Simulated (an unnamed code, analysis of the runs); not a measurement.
# Scatterers in a linear Al chain, part 3 of 3

Wanted: T(E), conductance and thermopower of the chain with each of a few defects.

unnamed code; DFT PBE, plane waves, PAW; relaxation of a chain's period (the session's first sound run).

So far, conductance of the junction (G₀): step 5 (transmission between the leads, 15 atoms, defect H placed at the side, top site) 0.947; step 7 (the open system, 14 atoms, defect one atom moved sideways, not relaxed) 1.33.

## Step 10: Transmission between the leads, 14 atoms, defect one Al replaced by Cu

This step: DFT PBE, plane waves, PAW; transmission of a junction in a chain (unnamed code).

Contents of input.yaml:

```yaml
crystal:
  lattice:
    - [7.5, 0.0, 0.0]
    - [0.0, 7.5, 0.0]
    - [0.0, 0.0, 34.0106998914]
  atoms:
    - { symbol: Al, position: [0.5, 0.5, 0.0] }
    - { symbol: Al, position: [0.5, 0.5, 0.071012736] }
    - { symbol: Al, position: [0.5, 0.5, 0.142025472] }
    - { symbol: Al, position: [0.5, 0.5, 0.213038208] }
    - { symbol: Al, position: [0.5, 0.5, 0.2847775292] }
    - { symbol: Al, position: [0.5, 0.5, 0.3564299596] }
    - { symbol: Al, position: [0.5, 0.5, 0.4305775655] }
    - { symbol: Cu, position: [0.5, 0.5, 0.5] }
    - { symbol: Al, position: [0.5, 0.5, 0.5694224345] }
    - { symbol: Al, position: [0.5, 0.5, 0.6435700404] }
    - { symbol: Al, position: [0.5, 0.5, 0.7152224708] }
    - { symbol: Al, position: [0.5, 0.5, 0.786961792] }
    - { symbol: Al, position: [0.5, 0.5, 0.857974528] }
    - { symbol: Al, position: [0.5, 0.5, 0.928987264] }
kpoints:
  mp_grid: { grid: [1, 1, 4] }
scf:
  occupations: { method: fermi_dirac, width: 0.05 }
hamiltonian:
  xc: pbe
output:
  transmission:
    e_range: [-2, 2]
    de: 0.035
    kmesh: [1, 1]
    reduced_basis: true
    leads: [[13, 0]]
  dos: { projected: true, e_range: [-4, 3] }
  write_potential: true
  write_density: true
  volumetric_format: npy
```

Started as:

```console
$ dft run input.yaml --threads 4 --pin off --max-ram 8192MiB --backend cpu --events-out ev --progress --plain --runs-dir out
```

Run time: 21 s. Hardware: 4 threads of Arm Neoverse V2, shared host; peak memory 2 GiB; 77 s of CPU time.

Numbers from this step:

| Item | Value |
| --- | --- |
| energy at zero smearing | -13586.2451 eV |
| transmission at the energy nearest the Fermi level, one spin | 0.9110 |
| step of the lead's Hamiltonian | 13.2 meV |
| conductance of the junction | 0.8803 G₀ |

Table of transmission, one spin by energy, zero at the Fermi level:

energy (eV), transmission, one spin and a bar:
```
    -2.00       0.31 ####
    -1.90       0.65 #########
    -1.79       0.89 ############
    -1.69       0.99 ##############
    -1.65       1.00 ##############
    -1.58       0.96 #############
    -1.48       0.80 ###########
    -1.37       0.48 #######
    -1.23       0.00 
    -1.12       0.00 
    -1.02       0.00 
    -0.92       0.00 
    -0.81       0.00 
    -0.70       0.00 
    -0.60       0.00 
    -0.49       0.00 
    -0.39       0.00 
    -0.28       0.07 #
    -0.18       0.31 ####
    -0.07       0.78 ###########
    -0.01       0.91 #############
     0.07       0.89 ############
     0.17       0.78 ###########
     0.28       0.73 ##########
     0.38       0.73 ##########
     0.48       0.78 ###########
     0.59       0.86 ############
     0.69       0.94 #############
     0.80       1.08 ###############
     0.91       1.68 #######################
     1.01       1.87 ##########################
     1.11       1.96 ###########################
     1.22       2.02 ############################
     1.36       2.07 #############################
     1.47       2.10 #############################
     1.57       2.11 #############################
     1.68       2.13 #############################
     1.78       2.14 #############################
     1.89       2.16 ##############################
     1.99       2.18 ##############################
```

Open channels of the lead, one spin against energy, zero at the Fermi level:

```
energy (eV)  open channels of the lead, one spin
     -2.000                                    1
     -1.790                                    1
     -1.615                                    1
     -1.405                                    1
     -1.195                                    0
     -0.985                                    0
     -0.810                                    0
     -0.600                                    0
     -0.390                                    0
     -0.215                                    2
     -0.005                                    2
      0.205                                    2
      0.415                                    2
      0.590                                    2
      0.800                                    3
      1.010                                    3
      1.185                                    3
      1.395                                    3
      1.605                                    3
      1.815                                    3
```

Projected DOS an atom over height of the atomic layer and energy from the Fermi level. Layers: Al Al Al Al Al Al Al Cu Al Al Al Al Al Al (hydrogen named only where alone); broadened by a Gaussian of 0.15 eV, since few k-points sample the long cell.

Values in states/eV, 22 rows by 14 columns, each cell a mean:
```
 0.5  1.0  0.6  0.9  1.0  0.7  1.2  0.2  1.2  0.7  1.0  0.9  0.6  1.0
 1.4  0.6  1.4  0.6  1.4  0.5  1.4  0.2  1.4  0.5  1.4  0.6  1.4  0.6
 1.0  1.1  1.1  0.8  1.4  0.5  1.4  0.2  1.4  0.5  1.4  0.8  1.1  1.1
 0.6  1.2  0.6  1.1  1.0  0.5  1.5  0.1  1.5  0.5  1.0  1.1  0.6  1.2
 1.3  0.7  0.8  1.4  0.5  1.0  1.6  0.1  1.6  1.0  0.5  1.4  0.8  0.7
 1.1  1.2  1.4  1.0  0.9  2.1  1.8  0.1  1.8  2.1  0.9  1.0  1.4  1.2
 1.8  1.9  1.9  1.8  2.2  2.6  1.6  0.0  1.6  2.6  2.2  1.8  1.9  1.9
 1.6  1.7  1.8  1.6  1.4  1.1  0.5  0.0  0.5  1.1  1.4  1.6  1.8  1.7
 0.3  0.3  0.3  0.2  0.2  0.1  0.1  0.0  0.1  0.1  0.2  0.2  0.3  0.3
 0.1  0.1  0.1  0.2  0.2  0.3  0.7  0.0  0.7  0.3  0.2  0.2  0.1  0.1
 0.1  0.1  0.1  0.2  0.3  0.3  0.9  0.0  0.9  0.3  0.3  0.2  0.1  0.1
 0.2  0.2  0.2  0.2  0.2  0.2  0.3  0.3  0.3  0.2  0.2  0.2  0.2  0.2
 0.3  0.3  0.3  0.3  0.3  0.2  0.4  0.9  0.4  0.2  0.3  0.3  0.3  0.3
 0.4  0.3  0.3  0.2  0.2  0.2  0.4  4.7  0.4  0.2  0.2  0.2  0.3  0.3
 0.3  0.3  0.2  0.2  0.2  0.1  0.3 11.7  0.3  0.1  0.2  0.2  0.2  0.3
 0.2  0.2  0.3  0.3  0.2  0.2  0.3  9.4  0.3  0.2  0.2  0.3  0.3  0.2
 0.2  0.2  0.2  0.3  0.2  0.2  0.4  9.7  0.4  0.2  0.2  0.3  0.2  0.2
 0.2  0.2  0.2  0.2  0.2  0.3  0.3  2.4  0.3  0.3  0.2  0.2  0.2  0.2
 0.2  0.2  0.2  0.2  0.2  0.2  0.3  0.4  0.3  0.2  0.2  0.2  0.2  0.2
 0.3  0.2  0.2  0.3  0.3  0.3  0.3  0.3  0.3  0.3  0.3  0.3  0.2  0.2
 0.2  0.2  0.2  0.2  0.2  0.2  0.3  0.3  0.3  0.2  0.2  0.2  0.2  0.2
 0.2  0.3  0.3  0.3  0.3  0.3  0.3  0.2  0.3  0.3  0.3  0.3  0.3  0.3
```
Columns: height of the atomic layer (Å) from 0 to 31.6; rows upwards: energy from the Fermi level (eV) from -3.98 to 1.47.

The conductance is 0.880 G₀, with 2 channels a spin open in the lead. The lead's Hamiltonian steps by 13.2 meV, which the program lets pass, though it counts in the error estimate.

## Step 11: Conductance and thermopower from T(E), 14 atoms (run 2)

This step: Landauer integrals over the computed T(E), interpolated linearly between its energies (analysis of the runs above).

Numbers from this step:

* conductance at 300 K, interpolated from T(E): 0.8774 G₀
* thermopower at 300 K: -6.250 μV/K
* Lorenz number over L0: 0.8961

T(E) held rigid; rough near sharp steps of T(E). Table of conductance at 300 K by shift of the leads' level:

shift of the leads' level (eV), log10 conductance at 300 K (G₀) and a bar from the least value:
```
    -1.65        0.0 ##########################
    -1.60        0.0 ##########################
    -1.50       -0.1 #########################
    -1.45       -0.1 ########################
    -1.35       -0.4 #####################
    -1.30       -0.7 #################
    -1.25       -1.3 ##########
    -0.40       -2.1 
    -0.35       -1.5 #######
    -0.30       -1.1 ############
    -0.20       -0.6 ###################
    -0.15       -0.3 ######################
    -0.05       -0.1 #########################
     0.00       -0.1 #########################
     0.05       -0.1 #########################
     0.15       -0.1 #########################
     0.20       -0.1 ########################
     0.25       -0.1 ########################
     0.35       -0.1 ########################
     0.40       -0.1 ########################
     0.50       -0.1 #########################
     0.55       -0.1 #########################
     0.60       -0.1 #########################
     0.70        0.0 ##########################
     0.75        0.0 ##########################
     0.80        0.1 ###########################
     0.90        0.2 #############################
     0.95        0.2 #############################
     1.05        0.3 #############################
     1.10        0.3 ##############################
     1.15        0.3 ##############################
     1.25        0.3 ##############################
     1.30        0.3 ##############################
     1.35        0.3 ##############################
     1.45        0.3 ##############################
     1.50        0.3 ##############################
     1.60        0.3 ##############################
     1.65        0.3 ##############################
```

T(E) held rigid; rough near sharp steps of T(E). Thermopower at 300 K against shift of the leads' level:

```
shift of the leads' level (eV)  thermopower at 300 K (μV/K)
                         -1.65                        0.531
                         -1.55                         10.5
                         -1.40                         43.2
                         -1.30                          134
                         -0.40                         -253
                         -0.30                         -118
                         -0.15                        -61.9
                         -0.05                        -20.5
                          0.05                         2.63
                          0.20                         5.99
                          0.30                        0.857
                          0.45                        -4.89
                          0.55                        -6.34
                          0.70                        -8.98
                          0.80                        -25.8
                          0.90                        -14.4
                          1.05                        -4.06
                          1.15                        -2.37
                          1.30                        -1.21
                          1.40                       -0.804
                          1.55                       -0.526
                          1.65                       -0.490
```

The two levels move by half the bias each and T(E) is held rigid. The current from the zero-bias T(E) by bias:

```
bias (V)  current from the zero-bias T(E) (μA)
   0.000                                     0
   0.100                                  6.71
   0.200                                  12.9
   0.300                                  18.2
   0.400                                  22.7
   0.500                                  26.4
   0.600                                  29.6
   0.700                                  32.6
   0.800                                  35.5
   0.900                                  38.5
   1.000                                  41.5
   1.100                                  44.6
   1.200                                  47.9
   1.300                                  51.4
   1.400                                  55.0
   1.500                                  58.8
   1.600                                  63.0
   1.700                                  68.1
   1.800                                  74.0
   1.900                                  80.6
   2.000                                  87.6
```

The thermopower is -6.25 μV/K. The Lorenz ratio is 0.90, where the Wiedemann-Franz law gives 1. Moving the level by up to 0.1 eV either way gives -40 to 6.8 μV/K.

## Step 12: A varied input: hamiltonian.dispersion = "d3bjatm"

This step: DFT PBE, plane waves, PAW; transmission of a junction in a chain; changed: hamiltonian.dispersion = "d3bjatm" (unnamed code).

System of this step: linear Al chain, H placed at the side, top site. The cell holds 15 atoms: 14 Al and 1 H. Cell: a = 7.500 Å, b = 7.500 Å, c = 33.813 Å, α = 90.0°, β = 90.0°, γ = 90.0°. Regions: held atoms, 7 atoms (7 Al); free atoms, 8 atoms (7 Al and 1 H). Vacuum lies along a. The structure's axis is c.

The atoms of the transmission run (H placed at the side, top site) are kept and the input is varied, to see whether the result depends on it. The ELF is not written this time.

input.yaml, the sections that differ from step 10:

```yaml
crystal:
  lattice:
    - [7.5, 0.0, 0.0]
    - [0.0, 7.5, 0.0]
    - [0.0, 0.0, 33.8126998914]
  atoms:
    - { symbol: Al, position: [0.5, 0.5, 0.0] }
    - { symbol: Al, position: [0.5, 0.5, 0.071428571] }
    - { symbol: Al, position: [0.5, 0.5, 0.142857143] }
    - { symbol: Al, position: [0.5, 0.5, 0.214285714] }
    - { symbol: Al, position: [0.5, 0.3921367358, 0.2854060945] }
    - { symbol: Al, position: [0.5, 0.5269226765, 0.3538576261] }
    - { symbol: Al, position: [0.5, 0.4638122602, 0.4285118077] }
    - { symbol: Al, position: [0.5, 0.5836338937, 0.5] }
    - { symbol: Al, position: [0.5, 0.4638122602, 0.5714881923] }
    - { symbol: Al, position: [0.5, 0.5269226765, 0.6461423739] }
    - { symbol: Al, position: [0.5, 0.3921367358, 0.7145939055] }
    - { symbol: Al, position: [0.5, 0.5, 0.785714286] }
    - { symbol: Al, position: [0.5, 0.5, 0.857142857] }
    - { symbol: Al, position: [0.5, 0.5, 0.928571429] }
    - { symbol: H, position: [0.5, 0.7990201245, 0.5] }
hamiltonian:
  xc: pbe
  dispersion: d3bjatm
# kpoints, scf, output: as in step 10
```

Wall time 19 s (4 threads); peak memory 1.4 GiB.

This step gave:

```yaml
energy_at_zero_smearing: -7515.1899 eV
transmission_at_the_energy_nearest_the_fermi_level_one_spin: 0.9363
step_of_the_lead_s_hamiltonian: 29.9 meV
conductance_of_the_junction: 0.9473 G₀
```

Table of transmission, one spin by energy, zero at the Fermi level:

```
energy (eV)  transmission, one spin
     -2.000                   0.259
     -1.895                   0.301
     -1.790                   0.363
     -1.685                   0.459
     -1.615                   0.553
     -1.510                   0.760
     -1.405                   0.989
     -1.370                   0.989
     -1.300                   0.540
     -1.195                       0
     -1.090                       0
     -0.985                       0
     -0.915                       0
     -0.810                       0
     -0.705                       0
     -0.600                       0
     -0.495                       0
     -0.390                       0
     -0.285                  0.0824
     -0.215                   0.565
     -0.110                   0.986
     -0.005                   0.936
      0.100                   0.992
      0.205                   0.987
      0.310                   0.936
      0.415                   0.925
      0.485                   0.937
      0.590                   0.961
      0.695                   0.991
      0.800                    1.04
      0.905                    1.08
      1.010                    1.12
      1.115                    1.17
      1.185                    1.22
      1.290                    1.36
      1.395                    1.57
      1.500                    1.79
      1.605                    1.94
      1.710                    2.03
      1.815                    2.12
      1.885                    2.23
```

The open channels of the lead, one spin by energy, zero at the Fermi level:

(Unchanged from step 10.)

It took 19 s against 19 s for the run it varies, and the conductance is 0.947 G₀ against 0.947 G₀.

The transmission at the energy nearest the Fermi level, one spin, channels at the energy nearest the Fermi level, one spin, step of the lead's Hamiltonian and conductance of the junction stay within 0.2 % plus 0.001 of the run it varies.

## Step 13: Summary of results

```yaml
conductance_of_the_perfect_wire: 2.00 G₀
conductance_h_placed_at_the_side_top_site: 0.947 G₀
thermopower_h_placed_at_the_side_top_site: -1.51 μV/K
conductance_one_atom_moved_sideways_not_relaxed: 1.33 G₀
thermopower_one_atom_moved_sideways_not_relaxed: -1.16 μV/K
conductance_one_al_replaced_by_cu: 0.880 G₀
thermopower_one_al_replaced_by_cu: -6.25 μV/K
```

The lowest conductance comes with one Al replaced by Cu (0.880 G₀) and the highest with one atom moved sideways, not relaxed (1.33 G₀). With H placed at the side, top site, 47 % of the conductance of that run's own lead (2.00 G₀) is left. With one atom moved sideways, not relaxed, 67 % of the conductance of that run's own lead (2.00 G₀) is left. With one Al replaced by Cu, 44 % of the conductance of that run's own lead (2.00 G₀) is left. Transport is coherent and elastic here: the atoms are frozen, so scattering by vibrations plays no part. With H placed at the side, top site several atoms of the wire itself moved far in the relaxation, so the changed stretch between the held leads may scatter as well as the defect. Adsorbates are named by the site where they were placed; the distances after each relaxation show where they ended. The free region is short: held atoms still bear up to 0.6 eV/Å after a relaxation. In 2 runs the program finds the step of the lead's Hamiltonian too large, so longer leads may change the transmission. A cell with an odd number of electrons ran without spin; a level of the scatterer near the Fermi level could split if spin were allowed. The program marked the mesh across the current as unconverged (a run): one point across may be too few, as where atoms come near their images or a face has no vacuum. The lead's cell of one atom keeps the chain straight and evenly spaced; a zigzag or dimerised form may lie lower.

[Logs are printed without paths, hosts, clocks, repeated set-up lines and the standing remarks that a program may print on its own settings, such as how far it seeks lower states.]

[Hosts, paths, dates, database ids (printed as entryN), source tags and the programs' standing remarks are cut or masked in the printed files.]
